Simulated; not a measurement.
# Effective band structure of Be10PdCo (Co on 50 % of the Pd sites, one arrangement), part 2 of 3

Aim: the bands of Be10PdCo (Co on 50 % of the Pd sites, one arrangement) unfolded onto the small cell's zone, to see what the second element does to them. Spin–orbit coupling is left out of the bands unless a step names it.

DFT, PBEsol, plane-wave PAW, default files, scalar-relativistic.

So far: The structure; Relaxing the atoms; Effective bands.

The structure was built from a prototype and need not be the compound's stable phase.

**3. Effective bands (continued)**

Broadened DOS, unweighted empty DOS against E, zero at the Fermi level; read off at these points:

| E (eV) | broadened DOS, unweighted empty DOS (states/eV/cell) |
| --- | --- |
| -0.93 | 3.5e-5 |
| -0.72 | 0.00150 |
| -0.53 | 0.0277 |
| -0.33 | 0.227 |
| -0.12 | 0.867 |
| -0.03 | 1.31 |
| 0.07 | 1.73 |
| 0.28 | 2.26 |
| 0.47 | 2.43 |
| 0.68 | 2.56 |
| 0.88 | 2.95 |
| 1.18 | 3.45 |
| 1.38 | 3.75 |
| 1.57 | 4.10 |
| 1.77 | 4.21 |
| 1.98 | 4.01 |
| 2.17 | 3.87 |
| 2.38 | 4.10 |
| 2.58 | 3.99 |
| 2.77 | 3.23 |
| 2.98 | 2.64 |
| 3.17 | 2.94 |
| 3.38 | 3.91 |
| 3.58 | 4.79 |
| 3.77 | 5.24 |
| 3.98 | 6.07 |
| 4.17 | 7.60 |
| 4.38 | 8.34 |
| 4.58 | 7.87 |
| 4.88 | 7.42 |
| 5.08 | 6.76 |
| 5.28 | 5.32 |
| 5.47 | 4.80 |
| 5.67 | 5.97 |
| 5.88 | 7.67 |
| 6.08 | 8.32 |
| 6.28 | 8.09 |
| 6.47 | 7.95 |
| 6.67 | 7.91 |

Recipe: projected DOS times atomic cross section and asymmetry factor (linear light, 10° from the polarisation), occupied states only, Fermi edge at 20 K, a Lorentzian width of 0.1 eV growing by 0.08 eV per eV of binding energy, and a resolution of 0.35 eV. Curves are cut 10 eV under the photon energy, above any shell that the free atom's threshold puts out of reach, or at the lower edge of the window: 11.2 eV at 21.2 eV, 11.8 eV at 100 eV, 11.8 eV at 1486.7 eV and 11.8 eV at 9251.7 eV. A star in tables and legends marks shells that hold the states left over by the projection (19.4 % of the filled ones), a stand-in for orbitals that the files don't project on. Matrix elements of the solid and inelastic losses aren't modelled, nor non-dipole terms, which matter above 3 keV.

How the area divides among the shells (%):

| shell | 21.2 eV | 100 eV | 1486.7 eV | 9251.7 eV |
| --- | --- | --- | --- | --- |
| Be 2s | 40.1 | 13.5 | 3.6 | 5.7 |
| Co 4s | 0.2 | 0.7 | 2.7 | 24.9 |
| Co 3d | 7.6 | 79.4 | 17.5 | 4.0 |
| Pd 4d | 40.4 | 5.9 | 75.6 | 63.2 |
| Be 2p* | 11.3 | 0.5 | 0.0 | 0.0 |

Cross sections used, in Mb an electron:

| shell | 21.2 eV | 100 eV | 1486.7 eV | 9251.7 eV |
| --- | --- | --- | --- | --- |
| Be 2s | 0.70 | 0.054 | 4.6e-5 | 1.4e-7 |
| Co 4s | 0.043 | 0.026 | 3.4e-4 | 6.1e-6 |
| Co 3d | 0.70 | 0.79 | 5.2e-4 | 3.3e-7 |
| Pd 4d | 2.7 | 0.034 | 0.0016 | 3.6e-6 |
| Be 2p* | 0.45 | 0.0054 | 3.4e-7 | 1.8e-10 |

States with weight above 0.08 nearest the zero at Γ of the zone, within the window kept, -8.9 to 2.6 eV (levels that the program groups as degenerate share a row):

| E (eV) | weight, total | spin |
| --- | --- | --- |
| -1.55 | 0.40 | down |
| -1.55 | 0.40 | up |
| -0.60 | 0.17 | down |
| -0.60 | 0.17 | up |
| 0.38 | 0.68 | down |
| 0.38 | 0.68 | up |
| 0.61 | 1.88 | down |
| 0.61 | 1.88 | up |
| 0.88 | 0.37 | down |
| 0.88 | 0.37 | up |

States with weight above 0.08 nearest the zero at X of the zone, within the window kept, -8.9 to 2.6 eV (levels that the program groups as degenerate share a row):

| E (eV) | weight, total | spin |
| --- | --- | --- |
| -1.55 | 0.60 | down |
| -1.55 | 0.60 | up |
| -0.60 | 0.83 | down |
| -0.60 | 0.83 | up |
| 0.38 | 0.32 | down |
| 0.38 | 0.32 | up |
| 0.61 | 0.12 | down |
| 0.61 | 0.12 | up |
| 0.88 | 0.63 | down |
| 0.88 | 0.63 | up |

The largest force component on a free atom is 0.011 eV/Å, so the atoms are at rest for these settings too. The starting moments died away, so the state found is non-magnetic. At the Fermi level the DOS is 4.94 states/eV a cell.

**4. Before relaxation**

The unrelaxed cell shows how much of the result comes from relaxation.

input.yaml

```yaml
crystal:
  lattice:
    - [5.8458443897, 0.0, 0.0]
    - [0.0, 5.8458443897, 0.0]
    - [0.0, 0.0, 5.8458443897]
  atoms:
    - { symbol: Co, position: [0.0, 0.0, 0.0], spin: 2.0 }
    - { symbol: Co, position: [0.5, 0.5, 0.0], spin: 2.0 }
    - { symbol: Pd, position: [0.5, 0.0, 0.5] }
    - { symbol: Pd, position: [0.0, 0.5, 0.5] }
    - { symbol: Be, position: [0.37538555, 0.37538555, 0.37538555] }
    - { symbol: Be, position: [0.87538555, 0.87538555, 0.37538555] }
    - { symbol: Be, position: [0.87538555, 0.37538555, 0.87538555] }
    - { symbol: Be, position: [0.37538555, 0.87538555, 0.87538555] }
    - { symbol: Be, position: [0.37538555, 0.62461445, 0.62461445] }
    - { symbol: Be, position: [0.87538555, 0.12461445, 0.62461445] }
    - { symbol: Be, position: [0.87538555, 0.62461445, 0.12461445] }
    - { symbol: Be, position: [0.37538555, 0.12461445, 0.12461445] }
    - { symbol: Be, position: [0.62461445, 0.62461445, 0.37538555] }
    - { symbol: Be, position: [0.12461445, 0.12461445, 0.37538555] }
    - { symbol: Be, position: [0.12461445, 0.62461445, 0.87538555] }
    - { symbol: Be, position: [0.62461445, 0.12461445, 0.87538555] }
    - { symbol: Be, position: [0.62461445, 0.37538555, 0.62461445] }
    - { symbol: Be, position: [0.12461445, 0.87538555, 0.62461445] }
    - { symbol: Be, position: [0.12461445, 0.37538555, 0.12461445] }
    - { symbol: Be, position: [0.62461445, 0.87538555, 0.12461445] }
    - { symbol: Be, position: [0.75, 0.75, 0.75] }
    - { symbol: Be, position: [0.25, 0.25, 0.75] }
    - { symbol: Be, position: [0.25, 0.75, 0.25] }
    - { symbol: Be, position: [0.75, 0.25, 0.25] }
magnetization:
  spin_polarized: true
kpoints:
  mp_grid: { grid: [6, 6, 6] }
scf:
  occupations: { method: fermi_dirac, width: 0.05 }
  n_extra_bands: 25
hamiltonian:
  xc: pbesol
  pseudopotentials: { kind: paw }
output:
  forces: true
  stress: true
  efg: { contact_densities: true }
  dos:
    projected:
      site_lists:
        Co1: [0, 1]
        Pd3: [2, 3]
        Be5: [4, 5, 8, 9, 12, 13, 16, 17]
        Be7: [6, 7, 10, 11, 14, 15, 18, 19]
        Be21: [20, 21, 22, 23]
    de: 0.05
    e_range: [-30, 12]
    method: { smearing: { sigma: 0.1, scheme: gaussian } }
  eigenstates:
    kpoints:
      - [0.0, 0.0, 0.0]
      - [0.0, 0.0, -0.1]
      - [0.0, 0.0, -0.2]
      - [0.0, 0.0, -0.3]
      - [0.0, 0.0, -0.4]
      - [0.0, 0.0, -0.5]
      # [... 33 more points ...]
      - [0.25, 0.0, 0.0]
      - [0.125, 0.0, 0.0]
    e_range: [-9.0, 4.0]
    unfold: { supercell_matrix: [[-1, 1, 1], [1, -1, 1], [1, 1, -1]] }
```

Command:

```
> dft run input.yaml --threads 8 --pin off --max-ram 12288MiB --backend cpu --events-out ev --progress --plain --runs-dir out
```

The job ended after 1.7 min (8 threads of Arm Neoverse N1, shared host; peak memory 1.6 GiB; 13 min of CPU time).

Numbers from this step:

```yaml
free_energy: -25812.6736 eV
energy_at_zero_smearing: -25812.6519 eV
smearing_term_ts: 0.04327 eV
pressure: 0.5304 GPa
share_of_occupied_states_in_no_projected_shell: 0.1944 of the occupied states in the window
dos_at_the_fermi_level: 5.177 states/eV/cell
```

A(k,E), total, spin up over k along the path and E. Zero: Fermi level.

Ten even steps from '_' (0.01 eV⁻¹) to '@' (3.39 eV⁻¹), each cell a mean:
```
____::..__________..::____..--____________________::________
..__..----::......--::______::......________________--::....
@@==..__..::------________..--==**@@##::____________..------
++@@++____........______..::__--##++++##++__________====....
__..####::....::::------::..--++....::::==**....::--..::--::
......==------::::::==**%%++++....__..--==**@@%%##**++--..::
::::--++##==------====++++====--::::::----==++****==::--==--
------==++**##**####==::..::::::------::::::::--====----##**
____::--==......--::--======--....__..::::==++++----==++--::
::----..::==----..::::::--::::::::::..::++====--------::----
**==--==**%%@@##**--====--==**==++****++==--::::--::::..::##
--====--::--====----::--****======------::........--::::--++
======++==--====::..--==::..::----==--::--======--::--::====
##**++==--------**++==::....::++**##****++====--====::--==--
::::::--::........--....::==++==::::--==----======--::::--..
__....::==--::....__....--++::..______....______..--==++....
........::====----====****::............::..______::++++----
____________::==++++**==__________________--______::##**====
____________..--======--__________________..::..==##::::==--
____________--....____::..__________________--##**..______..
__________::____________::__________________--::____________
________..::____________....______________::..______________
```
Columns: k along the path (Å⁻¹) from 0 to 4.82 (not evenly spaced); rows upwards: E (eV) from -8.7 to 1.88.

Peaks of A(k,E) at the labelled points: for each region the eleven nearest the zero at most, each over 6 % of that point's highest, and the highest may be left out; weight and spread sum the levels within three half widths or 0.3 eV, so near peaks share levels. Peaks of the spectral function, the first 40 of 64 rows:

| point | weight on | E (eV) | A (1/eV) | weight near the peak | rms spread of levels (eV) |
| --- | --- | --- | --- | --- | --- |
| Γ | total | -5.88 | 1.924 | 0.562 | - |
| Γ | total | -4.78 | 9.802 | 2.996 | 0 |
| Γ | total | -4.34 | 4.765 | 2.059 | 0.117 |
| Γ | total | -4.12 | 3.776 | 2.059 | 0.117 |
| Γ | total | -3.42 | 5.433 | 3.356 | 0.124 |
| Γ | total | -3.18 | 7.179 | 3.356 | 0.124 |
| Γ | total | -2.76 | 2.828 | 0.715 | 0 |
| Γ | total | -1.68 | 4.378 | 1.281 | 0 |
| Γ | total | -1.34 | 3.109 | 0.84 | 0 |
| Γ | total | -0.5 | 1.554 | 0.406 | 0 |
| Γ | total | 0.62 | 13.08 | 5.838 | 0.134 |
| X | total | -4.78 | 3.55 | 1.004 | 0 |
| X | total | -4.34 | 3.532 | 1.941 | 0.117 |
| X | total | -4.12 | 4.385 | 1.941 | 0.117 |
| X | total | -3.36 | 14.2 | 4.644 | 0.031 |
| X | total | -2.76 | 4.637 | 1.285 | 0 |
| X | total | -1.7 | 9.01 | 2.719 | 0 |
| X | total | -1.34 | 4.503 | 1.16 | 0 |
| X | total | -0.5 | 5.259 | 1.594 | 0 |
| X | total | 0.42 | 2.298 | 0.838 | 0.089 |
| X | total | 0.62 | 1.786 | 2.162 | 0.208 |
| X | total | 0.9 | 4.429 | 1.587 | 0.104 |
| U | total | -3.56 | 2.99 | 0.789 | 0 |
| U | total | -2.88 | 5.983 | 2.069 | 0.044 |
| U | total | -2 | 4.568 | 2.507 | 0.147 |
| U | total | -1.72 | 5.622 | 3.659 | 0.2 |
| U | total | -1.52 | 5.23 | 2.475 | 0.102 |
| U | total | -1.22 | 5.209 | 2.533 | 0.15 |
| U | total | -0.74 | 3.392 | 0.875 | 0 |
| U | total | -0.34 | 3.96 | 1.595 | 0.101 |
| U | total | -0.16 | 2.62 | 1.595 | 0.101 |
| U | total | 1.48 | 6.146 | 1.91 | 0 |
| K | total | -4.44 | 4.523 | 2.093 | 0.113 |
| K | total | -3.9 | 4.553 | 1.549 | 0.043 |
| K | total | -3.16 | 6.391 | 2.004 | 0.021 |
| K | total | -2.42 | 5.347 | 2.158 | 0.072 |
| K | total | -1.72 | 4.111 | 1.14 | 0 |
| K | total | -1.28 | 3.856 | 1.83 | 0.149 |
| K | total | -0.96 | 4.386 | 1.648 | 0.067 |
| K | total | -0.88 | 4.264 | 1.648 | 0.067 |

The DOS has structure finer than the step of the table below, so its rows give means over 0.5 eV, whole bins alone (the curve runs from -11.8 to 7.08 eV). Peaks (eV: height): total -4.83: 12.2, -3.92: 14.3, -1.73: 13.2, -0.82: 19.9; Be 2s -7.72: 4.16, -6.53: 5.37, -6.12: 5.07, -3.23: 4.36; Pd 4d -4.83: 8.03, -3.92: 8.93; Co 3d -0.93: 12.6; Be 2p* 4.47: 6.20, 5.08: 5.71, 5.97: 5.11, 6.38: 5.67.

* holds the states left over by the projection beside any projected weight of its own, shared among the starred shells. The DOS by E, zero at the Fermi level; means over each step; 7 of 9 lines; values in states/eV/cell:

| E (eV) | total | Be 2s | Pd 4d | Co 3d | Be 2p* | Co 4s | Pd 5p* |
| --- | --- | --- | --- | --- | --- | --- | --- |
| -11.0 | 0 | 0 | 0 | 0 | 0 | 0 | 0 |
| -10.5 | 0.00214 | 0.00192 | 0 | 0 | 2.3e-5 | 1.6e-4 | 2.4e-6 |
| -10.0 | 0.558 | 0.499 | 2.9e-4 | 4.2e-5 | 0.00687 | 0.0406 | 0.00102 |
| -9.5 | 1.54 | 1.38 | 0.00406 | 6.0e-4 | 0.0244 | 0.0998 | 0.00455 |
| -9.0 | 2.11 | 1.87 | 0.0148 | 0.00257 | 0.0403 | 0.145 | 0.00887 |
| -8.5 | 2.66 | 2.30 | 0.0498 | 0.00716 | 0.0615 | 0.197 | 0.0135 |
| -8.0 | 3.03 | 2.52 | 0.117 | 0.0155 | 0.0782 | 0.258 | 0.0172 |
| -7.5 | 4.03 | 3.23 | 0.296 | 0.0296 | 0.116 | 0.304 | 0.0234 |
| -7.0 | 4.69 | 3.59 | 0.599 | 0.0557 | 0.163 | 0.222 | 0.0272 |
| -6.5 | 5.58 | 3.91 | 1.14 | 0.0768 | 0.230 | 0.161 | 0.0349 |
| -6.0 | 8.15 | 4.50 | 2.88 | 0.142 | 0.411 | 0.117 | 0.0530 |
| -5.5 | 8.31 | 3.48 | 3.82 | 0.254 | 0.529 | 0.116 | 0.0604 |
| -5.0 | 10.4 | 2.44 | 6.39 | 0.225 | 0.810 | 0.345 | 0.0850 |
| -4.5 | 9.56 | 1.89 | 5.77 | 0.204 | 0.821 | 0.698 | 0.0861 |
| -4.0 | 10.6 | 2.21 | 6.12 | 0.460 | 1.13 | 0.503 | 0.117 |
| -3.5 | 9.71 | 3.21 | 3.53 | 0.807 | 1.59 | 0.261 | 0.162 |
| -3.0 | 10.1 | 3.46 | 2.33 | 1.26 | 2.27 | 0.302 | 0.230 |
| -2.5 | 9.52 | 2.53 | 1.85 | 1.87 | 2.47 | 0.300 | 0.249 |
| -2.0 | 9.15 | 1.50 | 1.23 | 3.06 | 2.55 | 0.302 | 0.256 |
| -1.5 | 11.7 | 1.37 | 0.824 | 5.73 | 2.88 | 0.281 | 0.289 |
| -1.0 | 16.6 | 1.50 | 0.528 | 9.98 | 3.67 | 0.152 | 0.368 |
| -0.5 | 13.9 | 1.47 | 0.413 | 7.34 | 3.81 | 0.117 | 0.382 |
| 0.0 | 5.55 | 0.586 | 0.136 | 2.03 | 2.28 | 0.0730 | 0.228 |
| 0.5 | 2.30 | 0.181 | 0.0700 | 0.410 | 1.34 | 0.0290 | 0.134 |
| 1.0 | 3.25 | 0.702 | 0.202 | 1.08 | 1.04 | 0.0188 | 0.104 |
| 1.5 | 3.97 | 0.671 | 0.199 | 0.892 | 1.81 | 0.0363 | 0.181 |
| 2.0 | 3.96 | 0.524 | 0.169 | 0.693 | 2.12 | 0.0260 | 0.212 |
| 2.5 | 4.32 | 0.742 | 0.157 | 0.556 | 2.37 | 0.0203 | 0.237 |
| 3.0 | 2.36 | 0.612 | 0.0901 | 0.277 | 1.14 | 0.0104 | 0.115 |
| 3.5 | 4.50 | 1.06 | 0.108 | 0.327 | 2.45 | 0.0580 | 0.245 |
| 4.0 | 5.27 | 1.28 | 0.0938 | 0.293 | 2.89 | 0.129 | 0.290 |
| 4.5 | 9.58 | 2.37 | 0.166 | 0.469 | 5.29 | 0.232 | 0.529 |
| 5.0 | 6.99 | 1.34 | 0.101 | 0.228 | 4.37 | 0.0729 | 0.438 |
| 5.5 | 4.17 | 1.32 | 0.0650 | 0.147 | 2.16 | 0.0460 | 0.216 |
| 6.0 | 8.31 | 2.74 | 0.120 | 0.252 | 4.09 | 0.291 | 0.409 |
| 6.5 | 7.90 | 1.67 | 0.0743 | 0.160 | 4.82 | 0.208 | 0.483 |

(Part 2 of 3 ends here.)

[Logs are printed without paths, hosts, clocks, repeated set-up lines and the standing remarks that a program may print on its own settings, such as how far it seeks lower states.]

[Hosts, paths, dates, database ids (printed as entryN), source tags and the programs' standing remarks are cut or masked in the printed files.]

[Maps of the electrostatic potential energy from the program leave out the sawtooth potential of an applied field or a dipole correction, so their vacuum need not be flat; work functions include it.]
